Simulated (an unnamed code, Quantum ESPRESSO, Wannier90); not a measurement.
# straight Ru chain, spacing 2.43 Å: Wannier functions and conductance, part 2 of 6

Wanted: localised orbitals and the quantum conductance of this wire: straight Ru chain, spacing 2.43 Å.

Quantum ESPRESSO 7.5 and Wannier90 3.1.0; plane-wave DFT, PBE, GBRV ultrasoft pseudopotentials; cross-check by the unnamed code with PAW datasets.

So far. Step 2 (SCF with pw.x): The run needed 21 iterations to bring the estimated error under 1e-07 Ry.

## (6) Wannier functions and transport, with dis_win_max − E_F = 9.0

Level of this step: maximally localised Wannier functions and ballistic conductance; plane-wave DFT, PBE, GBRV ultrasoft pseudopotentials (Wannier90).

Contents of wan_try.win:

```
num_wann = 9
num_bands = 37
num_iter = 200
num_print_cycles = 20
conv_tol = 1e-8
conv_window = 5
guiding_centres = true
dis_num_iter = 1500
dis_conv_tol = 1e-8
dis_win_min = -13.5209
dis_win_max = 6.4791
dis_froz_max = -1.0209
search_shells = 120
fermi_energy = -2.5209

transport = true
transport_mode = bulk
one_dim_axis = z
dist_cutoff = 16.91
dist_cutoff_mode = one_dim
tran_win_min = -4.0
tran_win_max = 2.0
tran_energy_step = 0.02

bands_plot = true
bands_num_points = 96
begin kpoint_path
G 0.0 0.0 0.0 Z 0.0 0.0 0.5
end kpoint_path

begin projections
Ru:s;p;d
end projections

begin unit_cell_cart
ang
  8.0000000000 0.0000000000 0.0000000000
  0.0000000000 8.0000000000 0.0000000000
  0.0000000000 0.0000000000 2.4300000000
end unit_cell_cart

begin atoms_frac
  Ru 0.0000000000 0.0000000000 0.0000000000
end atoms_frac

mp_grid = 1 1 14
begin kpoints
  0.0 0.0 0.0000000000
  0.0 0.0 0.0714285714
  0.0 0.0 0.1428571429
  0.0 0.0 0.2142857143
  0.0 0.0 0.2857142857
  0.0 0.0 0.3571428571
  0.0 0.0 0.4285714286
  0.0 0.0 0.5000000000
  0.0 0.0 0.5714285714
  0.0 0.0 0.6428571429
  0.0 0.0 0.7142857143
  0.0 0.0 0.7857142857
  0.0 0.0 0.8571428571
  0.0 0.0 0.9285714286
end kpoints
```

Run with:

```console
OMP_NUM_THREADS=1 wannier90.x wan_try > wan_try.run.log
```

The log of the run:

```text
+---------------------------------------------------+
             |                                                   |
             |                   WANNIER90                       |
             |                                                   |
             +---------------------------------------------------+
             |                                                   |
             |        Welcome to the Maximally-Localized         |
             |        Generalized Wannier Functions code         |
[...]
|  Wannier90 Developer Group:                       |
             |    Giovanni Pizzi    (EPFL)                       |
             |    Valerio Vitale    (Cambridge)                  |
             |    David Vanderbilt  (Rutgers University)         |
             |    Nicola Marzari    (EPFL)                       |
             |    Ivo Souza         (Universidad del Pais Vasco) |
             |    Arash A. Mostofi  (Imperial College London)    |
             |    Jonathan R. Yates (University of Oxford)       |
[...]
|  For the full list of Wannier90 3.x authors,      |
             |  please check the code documentation and the      |
             |  README on the GitHub page of the code            |
[...]
|  Please cite                                      |
[...]
|  [ref] "Wannier90 as a community code:            |
             |        new features and applications",            |
             |        G. Pizzi et al., J. Phys. Cond. Matt. 32,  |
             |        165902 (2020).                             |
[...]
|  in any publications arising from the use of      |
             |  this code. For the method please cite            |
[...]
|  [ref] "Maximally Localized Generalised Wannier   |
             |         Functions for Composite Energy Bands"     |
             |         N. Marzari and D. Vanderbilt              |
             |         Phys. Rev. B 56 12847 (1997)              |
[...]
|  [ref] "Maximally Localized Wannier Functions     |
             |         for Entangled Energy Bands"               |
             |         I. Souza, N. Marzari and D. Vanderbilt    |
             |         Phys. Rev. B 65 035109 (2001)             |
[...]
| Copyright (c) 1996-2020                           |
             |        The Wannier90 Developer Group and          |
             |        individual contributors                    |
[...]
|      Release: 3.1.0        5th March    2020      |
[...]
| This program is free software; you can            |
[...]
|                        Shell   # Nearest-Neighbours                        |
 |                        -----   --------------------                        |
 |                          1               2                                 |
 |                          5               4                                 |
[...]
| Completeness relation is fully satisfied [Eq. (B1), PRB 56, 12847 (1997)]  |
[...]
|                  b_k Vectors (Ang^-1) and Weights (Ang^2)                  |
 |                  ----------------------------------------                  |
 |            No.         b_k(x)      b_k(y)      b_k(z)        w_b           |
 |            ---        --------------------------------     --------        |
 |             1         0.000000    0.000000    0.184691    14.658141        |
 |             2         0.000000    0.000000   -0.184691    14.658141        |
 |             3         0.785398    0.000000    0.000000     0.810569        |
 |             4         0.000000    0.785398    0.000000     0.810569        |
 |             5         0.000000   -0.785398    0.000000     0.810569        |
 |             6        -0.785398    0.000000    0.000000     0.810569        |
[...]
|                           b_k Directions (Ang^-1)                          |
 |                           -----------------------                          |
 |            No.           x           y           z                         |
 |            ---        --------------------------------                     |
 |             1         0.000000    0.000000    0.184691                     |
 |             2         0.785398    0.000000    0.000000                     |
 |             3         0.000000    0.785398    0.000000                     |
[...]
 *============================================================================*

 Starting a new Wannier90 calculation ...

 Reading overlaps from wan_try.mmn

 Reading projections from wan_try.amn

 *------------------------------- DISENTANGLE --------------------------------*
 +----------------------------------------------------------------------------+
 |                              Energy  Windows                               |
 |                              ---------------                               |
 |                   Outer:  -13.52090  to    6.47910  (eV)                   |
 |                   Inner:  -13.52090  to   -1.02090  (eV)                   |
 +----------------------------------------------------------------------------+
 Error at k-point    7 ndimwin  8 num_wann  9
 Exiting.......
 dis_windows: Energy window contains fewer states than number of target WFs
[the rest left out]
[key lines of the parts left out:]
|  Fermi energy (eV)                         :            -2.521             |
```

Hardware: 1 MPI rank of AMD EPYC 9B45 (Zen 5), shared host.

The program refused the input before any cycle.

The fault put into the input: an outer window with fewer states than Wannier functions at some k (dis_win_max − E_F = 9.0).

The outer window must hold at least num_wann states at every k: widen it, with enough bands computed to fill it.

(Continued in part 3 of 6.)

[Logs are printed without paths, hosts, clocks, repeated set-up lines and the standing remarks that a program may print on its own settings, such as how far it seeks lower states.]

[Hosts, paths, dates, database ids (printed as entryN), source tags and the programs' standing remarks are cut or masked in the printed files.]

[Maps of the electrostatic potential energy from the unnamed code leave out the sawtooth potential of an applied field or a dipole correction, so their vacuum need not be flat; planar profiles and work functions include it.]
